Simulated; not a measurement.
## Current across vacuum gaps: Rh(111) / 4.75 Å vacuum / Rh(111) and others

The current across several gaps between the same faces, first Rh(111) / 4.75 Å vacuum / Rh(111).

Program: an electronic-structure code. Level of theory: plane-wave DFT, LDA, PAW files; density and current solved under bias between two reservoirs (Landauer), atoms on ideal sites; PAW set soft_1. Results are calculated unless marked as measured.

## (1) Set-up

The cell holds 24 atoms: 24 Rh. Its edges and angles: a = 2.689 Å, b = 2.689 Å, c = 67.056 Å, α = 90.0°, β = 90.0°, γ = 120.0°. It derives from Rh. Regions: left lead, 12 atoms (12 Rh); right lead, 12 atoms (12 Rh). Vacuum lies along c.

## (2) The sweep at 4.75 Å

The density is solved on a 8×8 mesh with one point along the slab's normal, since vacuum closes the cell; the transmission takes a finer 18×18 mesh, because tunnelling weighs small parts of the zone. The current is taken at 300 K, and the energy step of 0.036 eV resolves that Fermi function; the density is filled with the wider smearing of 0.1 eV, which the coarser mesh needs. The outer part of each lead acts as a reservoir.

Input file input.yaml:

```yaml
crystal:
  lattice:
    - [2.6891977995, 0.0, 0.0]
    - [-1.3445988998, 2.3289136102, 0.0]
    - [0.0, 0.0, 67.0558577926]
  atoms:
    - { symbol: Rh, position: [0.0, 0.0, 0.1043905817] }
    - { symbol: Rh, position: [0.3333333333, 0.6666666667, 0.1371352349] }
    - { symbol: Rh, position: [0.6666666667, 0.3333333333, 0.1698798881] }
    - { symbol: Rh, position: [0.0, 0.0, 0.2026245413] }
    - { symbol: Rh, position: [0.3333333333, 0.6666666667, 0.2353691945] }
    - { symbol: Rh, position: [0.6666666667, 0.3333333333, 0.2681138477] }
    - { symbol: Rh, position: [0.0, 0.0, 0.3008585009] }
    - { symbol: Rh, position: [0.3333333333, 0.6666666667, 0.3336031541] }
    - { symbol: Rh, position: [0.6666666667, 0.3333333333, 0.3663478073] }
    - { symbol: Rh, position: [0.0, 0.0, 0.3990924605] }
    - { symbol: Rh, position: [0.3333333333, 0.6666666667, 0.4318371137] }
    - { symbol: Rh, position: [0.6666666667, 0.3333333333, 0.4645817669] }
    - { symbol: Rh, position: [0.3333333333, 0.6666666667, 0.5354182331] }
    - { symbol: Rh, position: [0.6666666667, 0.3333333333, 0.5681628863] }
    - { symbol: Rh, position: [0.0, 0.0, 0.6009075395] }
    - { symbol: Rh, position: [0.3333333333, 0.6666666667, 0.6336521927] }
    - { symbol: Rh, position: [0.6666666667, 0.3333333333, 0.6663968459] }
    - { symbol: Rh, position: [0.0, 0.0, 0.6991414991] }
    - { symbol: Rh, position: [0.3333333333, 0.6666666667, 0.7318861523] }
    - { symbol: Rh, position: [0.6666666667, 0.3333333333, 0.7646308055] }
    - { symbol: Rh, position: [0.0, 0.0, 0.7973754587] }
    - { symbol: Rh, position: [0.3333333333, 0.6666666667, 0.8301201119] }
    - { symbol: Rh, position: [0.6666666667, 0.3333333333, 0.8628647651] }
    - { symbol: Rh, position: [0.0, 0.0, 0.8956094183] }
kpoints:
  mp_grid: { grid: [8, 8, 1] }
hamiltonian:
  xc: lda
  pseudopotentials: { kind: paw, paw: { folder: soft_1 }, xc_functional: pbe }
scf:
  occupations: { method: fermi_dirac, width: 0.1 }
  max_iter: 80
output:
  current_voltage:
    leads: [[5, 6], [17, 18]]
    bias: [0.6]
    kmesh: [18, 18]
    de: 0.036
    electrode_ends: [11, 12]
  write_potential: true
  write_density: true
  volumetric_format: npy
  elf: true
```

Started as:

```sh
> dft run input.yaml --threads 8 --pin off --max-ram 15360MiB --backend cpu --events-out ev --progress --plain --runs-dir out
```

Numbers of over 12 decimals in the logs are rounded to 6 here.

The program printed:

```text
Engine: dft, aarch64-unknown-linux-gnu
Pseudopotentials: kind: paw
Pseudopotential: Rh, paw, valence charge 17, recommended cutoff 420 eV (normal), soft_1/Rh.paw
Functional definition: SPW92
  exchange = slater_x
  correlation = pw_c
Crystal: 24 atoms, lattice volume = 419.965 Å³
Basis set: ecut = 420 eV, 8367 PW (Γ)
Bands: 245, of which v1, the nominal top of the filled ones, is band 204 counted from 1 (203 counted from 0)
Symmetry: 12 space group operations
Space group: P-3m1 (ITA 164), of the structure as read, at distance tolerance 7.5e-5 Å
k-points: 10 of 64
Non-local potential: Rh, projectors of the file, l = 0: 3, l = 1: 2, l = 2: 2, l = 3: 1
PAW form: soft (Blöchl's): semilocal exchange-correlation on the pseudo side does not see the compensation charge
PAW frozen core: Rh, regenerated for the run's functional, and the local potential with it (the file was generated under x = pbe(κ = 0.804, μ = 0.219515), c = pbe(β = 0.066725))
PAW one-centre angular grid: Rh, 590 points (default); XC on 64 Gauss nodes
Initial density: superposition of atomic densities (neutral atoms: chi_scale 0, normalization atom)
Initial wavefunctions: pseudopotential atomic-orbital guess
Functional: x = slater, c = lda
SCF iter   1: F=—  HF=-150698.836032 eV  |F-HF|=—  |Δ(HF+E_count)|=         —  Δρ=1.07e-1  dr2=5.36e1  ethr=3.10e-3  ⟨swp⟩=6.1  Hψ=8395  notcnv=0  defer=40
preconditioner: auto → LDOS  [metal: Δε(μ)=0.016 eV  Ē_g=6.138 eV  σ=0.100 eV  W_gap=0.04  n_scr=98 (ndim 8)  ℏωp=26.6 eV  f_vac=0.191  D(μ)=36.24/eV (n_scr^D=450)  β→1.0]
SCF iter   2: F=—  HF=-150704.525891 eV  |F-HF|=—  |Δ(HF+E_count)|=    5.69e0  Δρ=1.29e-1  dr2=6.74e1  ethr=3.10e-3  ⟨swp⟩=3.1  Hψ=6534  notcnv=0  defer=77
SCF iter   3: F=—  HF=-150684.599090 eV  |F-HF|=—  |Δ(HF+E_count)|=    1.99e1  Δρ=1.90e-2  dr2=1.32e0  ethr=3.10e-3  ⟨swp⟩=2.4  Hψ=5196  notcnv=0  defer=117
SCF iter   4: F=—  HF=-150684.204805 eV  |F-HF|=—  |Δ(HF+E_count)|=   3.94e-1  Δρ=3.05e-3  dr2=1.65e-1  ethr=3.23e-4  ⟨swp⟩=3.6  Hψ=5886  notcnv=0  defer=109
SCF iter   5: F=—  HF=-150684.181363 eV  |F-HF|=—  |Δ(HF+E_count)|=   2.34e-2  Δρ=1.06e-3  dr2=8.17e-3  ethr=4.04e-5  ⟨swp⟩=2.2  Hψ=3542  notcnv=0  defer=109
SCF iter   6: F=—  HF=-150684.180352 eV  |F-HF|=—  |Δ(HF+E_count)|=   1.01e-3  Δρ=3.63e-4  dr2=3.06e-3  ethr=2.00e-6  ⟨swp⟩=3.0  Hψ=4322  notcnv=0  defer=109
SCF iter   7: F=—  HF=-150684.180445 eV  |F-HF|=—  |Δ(HF+E_count)|=   9.22e-5  Δρ=1.82e-4  dr2=3.08e-4  ethr=7.49e-7  ⟨swp⟩=2.5  Hψ=3451  notcnv=0  defer=109
SCF iter   8: F=—  HF=-150684.180402 eV  |F-HF|=—  |Δ(HF+E_count)|=   4.29e-5  Δρ=5.13e-5  dr2=4.24e-5  ethr=7.56e-8  ⟨swp⟩=2.4  Hψ=3505  notcnv=0  defer=109
SCF iter   9: F=—  HF=-150684.180833 eV  |F-HF|=—  |Δ(HF+E_count)|=   4.31e-4  Δρ=2.03e-5  dr2=5.64e-6  ethr=1.04e-8  ⟨swp⟩=2.0  Hψ=3616  notcnv=0  defer=109
SCF iter  10: F=—  HF=-150684.180833 eV  |F-HF|=—  |Δ(HF+E_count)|=   2.62e-7  Δρ=8.65e-6  dr2=4.68e-7  ethr=1.38e-9  ⟨swp⟩=2.3  Hψ=4057  notcnv=0  defer=109
SCF iter  11: F=—  HF=-150684.180833 eV  |F-HF|=—  |Δ(HF+E_count)|=   5.16e-8  Δρ=3.09e-6  dr2=2.17e-7  ethr=2.45e-11  ⟨swp⟩=12.4  Hψ=8241  notcnv=0
SCF iter  12: F=-150684.180833 eV  HF=-150684.180833 eV  |F-HF|=3.00e-8  |Δ(HF+E_count)|=   3.61e-9  Δρ=1.16e-6  dr2=3.32e-8  ethr=2.45e-11  ⟨swp⟩=2.0  Hψ=5619  notcnv=0
SCF 1 converged in 12 iterations: F = -150684.180833 eV  dr2 = 3.32e-8
  greatest PAW one-centre occupation: 0.998 electrons in one spin orbital (limit 2), on the Rh atom at site 21 (counted from 0), in its partial waves of l = 0
bias +0 V, iteration  1: dr2 4.46e-2 eV, mean Fermi level 16.1838 eV
bias +0 V, iteration  2: dr2 2.48e-3 eV, mean Fermi level 16.1845 eV
bias +0 V, iteration  3: dr2 6.48e-4 eV, mean Fermi level 16.1830 eV
bias +0 V, iteration  4: dr2 2.83e-5 eV, mean Fermi level 16.1849 eV
bias +0 V, iteration  5: dr2 4.86e-6 eV, mean Fermi level 16.1859 eV
bias +0 V, iteration  6: dr2 5.53e-7 eV, mean Fermi level 16.1860 eV
bias +0 V, iteration  7: dr2 7.16e-8 eV, mean Fermi level 16.1861 eV
bias +0.6 V, iteration  1: dr2 3.21e3 eV, mean Fermi level 16.1689 eV
bias +0.6 V, iteration  2: dr2 6.83e2 eV, mean Fermi level 16.1964 eV
bias +0.6 V, iteration  3: dr2 2.14e1 eV, mean Fermi level 16.1788 eV
bias +0.6 V, iteration  4: dr2 1.26e-1 eV, mean Fermi level 16.1836 eV
bias +0.6 V, iteration  5: dr2 5.57e-3 eV, mean Fermi level 16.1855 eV
bias +0.6 V, iteration  6: dr2 3.65e-4 eV, mean Fermi level 16.1856 eV
bias +0.6 V, iteration  7: dr2 2.42e-4 eV, mean Fermi level 16.1856 eV
bias +0.6 V, iteration  8: dr2 1.25e-5 eV, mean Fermi level 16.1856 eV
bias +0.6 V, iteration  9: dr2 3.39e-6 eV, mean Fermi level 16.1856 eV
bias +0.6 V, iteration 10: dr2 2.94e-6 eV, mean Fermi level 16.1856 eV
bias +0.6 V, iteration 11: dr2 1.03e-7 eV, mean Fermi level 16.1856 eV
bias +0.6 V, iteration 12: dr2 9.66e-9 eV, mean Fermi level 16.1856 eV
transmission: 148 of 1480 steps passed
transmission: 296 of 1480 steps passed
[...]
transmission: 1554 of 1554 steps passed
WARN: The output density's exchange-correlation potential varies sharply where the density is thin. Do not read a vacuum level from v_tot or v_xc, or from such a field of the output density. On a cell that repeats whose density bears no net charge and no dipole along the vacuum's axis use v_es (v_loc + v_h of the components); under efield.dipole_correction with no amplitude use v_es + v_field, which holds any externa [...]
SCF converged after 12 iterations
Free energy (F): -150684.180833 eV
Harris-Foulkes:  -150684.180833 eV  (|F-HF|=3.00e-8)
Internal energy: -150682.902193 eV  (E = F + TS)
E sigma→0 (E₀):  -150683.541513 eV
Entropy (-TS):   -1.278640 eV (-53.277 meV/atom)
Fermi energy:    16.182797 eV
--- Per-component energies (eV) ---
  E_band       = -4530.845800
  E_kinetic    = 12884.492747
  E_local      = -732577.016758  (includes V_loc(G=0)·N_el)
  E_nonlocal   = 7302.102364
  E_hartree    = 360463.549371
  E_xc         = -4808.734277
  E_vxc        = -6058.899917  (∫ρ·V_xc dr)
  E_paw        = -83524.288792  (= ΣΔE_a)
  E_vpaw       = -7008.610439  (= ΣTr[D̂ρ^β])
  E_aug_tail   = 0.000628  (compensation charges beyond the density's cutoff)
  E_ewald      = 289562.052958
  E_core_change = 14.939566  (= ΣΔE_core)
  E_smearing   = -1.278640  (= −TS)
  E_closure    = 0.000000  (closes the sum)
  Σ components = -150684.180833   (vs F -150684.180833, Δ=0.00e0)
--- Band table (eV; the first three rows and the last of 10) ---
  k-point 0: bands = [... 200 lower, 15.1708, 15.1708, 15.2403, 15.2403, 15.2404, 15.2404, 15.3664, 15.4109, ... 37 higher]
  k-point 1: bands = [... 200 lower, 15.0070, 15.0226, 15.0227, 15.1022, 15.1390, 15.2218, 15.2219, 15.2340, ... 37 higher]
  k-point 2: bands = [... 200 lower, 15.2026, 15.2027, 15.2265, 15.2776, 15.3395, 15.3397, 15.4705, 15.4709, ... 37 higher]
  k-point 9: bands = [... 200 lower, 16.3291, 16.3296, 16.3834, 16.3864, 16.5095, 16.5102, 16.5185, 16.5201, ... 37 higher]
--- Current–voltage curve ---
  leads      : [5, 6] from 7.00 to 31.15 and [17, 18] from 35.90 to 60.06 Å, reservoirs outside 22.37 and 44.69
  electrodes : end at 31.15 and 35.90 Å
  density    : 257 bands, filled at a thermal energy of 1.000e-1 eV; current at 300 K
  bias (V)   current (A)   every other point   every other energy   edges, levels   drop (V)   electrons moved   misfit (meV)   iterations
        +0      0.0000e0            0.0000e0             0.0000e0        0.0000e0     +0.000            0.00e0           26.2   7
      +0.6     5.0176e-6           5.0945e-6            5.0234e-6       9.6110e-9     +0.579           8.96e-3           26.9   12
  At 0 V the conductance is 9.5286e-6 S, 1.5214e14 S/m².
```

The job ended after 2.3 min (8 threads of Arm Neoverse V2, shared host; peak memory 5.7 GiB).

This step gave:

```yaml
free_energy: -150684.1808 eV
energy_at_zero_smearing: -150683.5415 eV
fermi_energy: 16.18 eV
conductance_at_0_v: 1.52e14 S/m²
conductance_at_0_v_per_cell: 0.1230 G₀
current_at_0p6_v: 5.02e-6 A
voltage_drop_at_0p6_v: 0.5790 V
cell_area: 6.263 Å²
i_v_at_the_lowest_positive_bias_per_cell: 0.1079 G₀
```

Cell area 6.263 Å². Current through one cell, I against bias:

| bias (V) | current through one cell, I (μA) |
| --- | --- |
| 0.000 | 0 |
| 0.600 | 5.02 |

Curves for up to five of the biases; the window between the two Fermi levels is ±V/2. Table of transmission per spin, zone mean by energy, zero at the mean Fermi level; read off at these points:

| energy (eV) | 0 V | 0.6 V |
| --- | --- | --- |
| -0.576 | - | 0.115 |
| -0.540 | - | 0.114 |
| -0.504 | - | 0.114 |
| -0.468 | - | 0.131 |
| -0.432 | - | 0.135 |
| -0.396 | - | 0.130 |
| -0.360 | - | 0.116 |
| -0.324 | - | 0.107 |
| -0.288 | 0.115 | 0.108 |
| -0.252 | 0.113 | 0.112 |
| -0.216 | 0.110 | 0.113 |
| -0.180 | 0.111 | 0.108 |
| -0.144 | 0.119 | 0.108 |
| -0.108 | 0.139 | 0.119 |
| -0.072 | 0.128 | 0.114 |
| -0.036 | 0.112 | 0.109 |
| 0.000 | 0.121 | 0.107 |
| 0.036 | 0.130 | 0.109 |
| 0.072 | 0.137 | 0.111 |
| 0.108 | 0.121 | 0.108 |
| 0.144 | 0.116 | 0.106 |
| 0.180 | 0.138 | 0.111 |
| 0.216 | 0.112 | 0.0989 |
| 0.252 | 0.110 | 0.0923 |
| 0.288 | 0.108 | 0.0973 |
| 0.324 | - | 0.106 |
| 0.360 | - | 0.101 |
| 0.396 | - | 0.0886 |
| 0.432 | - | 0.0873 |
| 0.468 | - | 0.0888 |
| 0.504 | - | 0.0877 |
| 0.540 | - | 0.0881 |
| 0.576 | - | 0.0880 |

The open channels of the leads at 0 V, zone mean by energy, zero at the Fermi level:

| energy (eV) | channels left | channels right |
| --- | --- | --- |
| -0.288 | 1.74 | 1.74 |
| -0.252 | 1.69 | 1.69 |
| -0.216 | 1.67 | 1.67 |
| -0.180 | 1.63 | 1.63 |
| -0.144 | 1.61 | 1.61 |
| -0.108 | 1.69 | 1.69 |
| -0.072 | 1.65 | 1.65 |
| -0.036 | 1.70 | 1.70 |
| 0.000 | 1.78 | 1.78 |
| 0.036 | 1.78 | 1.78 |
| 0.072 | 1.91 | 1.91 |
| 0.108 | 1.94 | 1.94 |
| 0.144 | 1.96 | 1.96 |
| 0.180 | 1.89 | 1.89 |
| 0.216 | 1.94 | 1.94 |
| 0.252 | 1.93 | 1.93 |
| 0.288 | 1.98 | 1.98 |

Hartree potential energy less that at 0 V, planar mean, 0.6 V against z:

```
z (Å)  Hartree potential energy less that at 0 V, planar mean, 0.6 V (eV)
    0                                                              1.1e-4
    2                                                               0.112
    4                                                               0.223
    6                                                               0.299
    8                                                               0.299
   10                                                               0.298
   12                                                               0.297
   14                                                               0.296
   16                                                               0.296
   18                                                               0.297
   20                                                               0.294
   22                                                               0.292
   24                                                               0.289
   26                                                               0.286
   28                                                               0.287
   30                                                               0.285
   32                                                               0.280
   34                                                              -0.108
   36                                                              -0.293
   38                                                              -0.297
   40                                                              -0.292
   42                                                              -0.290
   44                                                              -0.287
   46                                                              -0.286
   48                                                              -0.288
   50                                                              -0.292
   52                                                              -0.295
   54                                                              -0.298
   56                                                              -0.300
   58                                                              -0.301
   60                                                              -0.300
   62                                                              -0.275
   64                                                              -0.171
   66                                                             -0.0589
```

Valence density in the ca plane at fractional y = 0.000, with atoms of Rh within 0.2 Å of it. It is the smooth field of the valence electrons, not physical close to the nuclei.

Ten steps, logarithmic in the rise over the least value, from '0' (0 e/Å³) to '9' (13 e/Å³), each cell a mean:
```
22211222224899742222211222224799841000000000
33222333223677532333222233223677631000000000
44322344322344322344322344322344321000000000
55433455422232223455433455422222210000000000
55323455322333222455423455422333211000000000
43322343323566432343322344323566521000000000
22222222224798742222222222224788741000000000
22211222225899842222211222225899842000000000
```
Columns run along c (16.0 Å, from fractional 0.73 to 0.97 of the cell), rows up along a (2.7 Å). Atoms in or near the plane, at fractional coordinates: Rh at (0.80, 0.00), Rh at (0.90, 0.00).

ELF in the ca plane at fractional y = 0.000, with atoms of Rh within 0.2 Å of it. It is the smooth field of the valence electrons, not physical close to the nuclei.

Ten even steps from '0' (0.00) to '9' (0.75), each cell a mean:
```
33222233334899733333222233334799842100000000
33222233333677533333222233233577632100000000
44333344333344333344333344323344322110000000
55333455423333332455333355423333332110000000
54333355333333332454333355323233332110000000
33232333333466433333322333233466532110000000
33222233334798633333222233334788742100000000
33222233334899733333222233334799842100000000
```
Columns run along c (16.0 Å, from fractional 0.73 to 0.97 of the cell), rows up along a (2.7 Å). Atoms in or near the plane, at fractional coordinates: Rh at (0.80, 0.00), Rh at (0.90, 0.00).

Electrostatic potential energy in the ca plane at fractional y = 0.000, with atoms of Rh within 0.2 Å of it. With pseudopotentials it is smooth inside the atoms' cores, unlike the true potential.

Ten even steps from '0' (-54 eV) to '9' (22 eV), each cell a mean:
```
99999999996100279999999999997200279999999999
88999888998422589888999988898522589999999999
66899766899867899866899866899877899999999999
45788645799999998755788755799999999999999999
56898756899888999755798755799888899999999999
77899877898644689877899877898644689999999999
99999999997200379999999999997300379999999999
99999999996000269999999999996100169999999999
```
Columns run along c (16.0 Å, from fractional 0.73 to 0.97 of the cell; values clipped at the 3rd and 97th percentile), rows up along a (2.7 Å). Atoms in or near the plane, at fractional coordinates: Rh at (0.80, 0.00), Rh at (0.90, 0.00).

I/V at 0.6 V is 0.1079 G0 per cell.

By hand: at 0.6 V the transmission averages 0.108 per spin between −V/2 and V/2, so I ≈ G0 T V = 7.748×10⁻⁵ S × 0.108 × 0.6 V = 5.0e-6 A, against 5.0e-6 A from the program's sum.

(Continued in part 2 of 2.)

[Logs are printed without paths, hosts, clocks, repeated set-up lines and the standing remarks that a program may print on its own settings, such as how far it seeks lower states.]

[Hosts, paths, dates, database ids (printed as entryN), source tags and the programs' standing remarks are cut or masked in the printed files.]
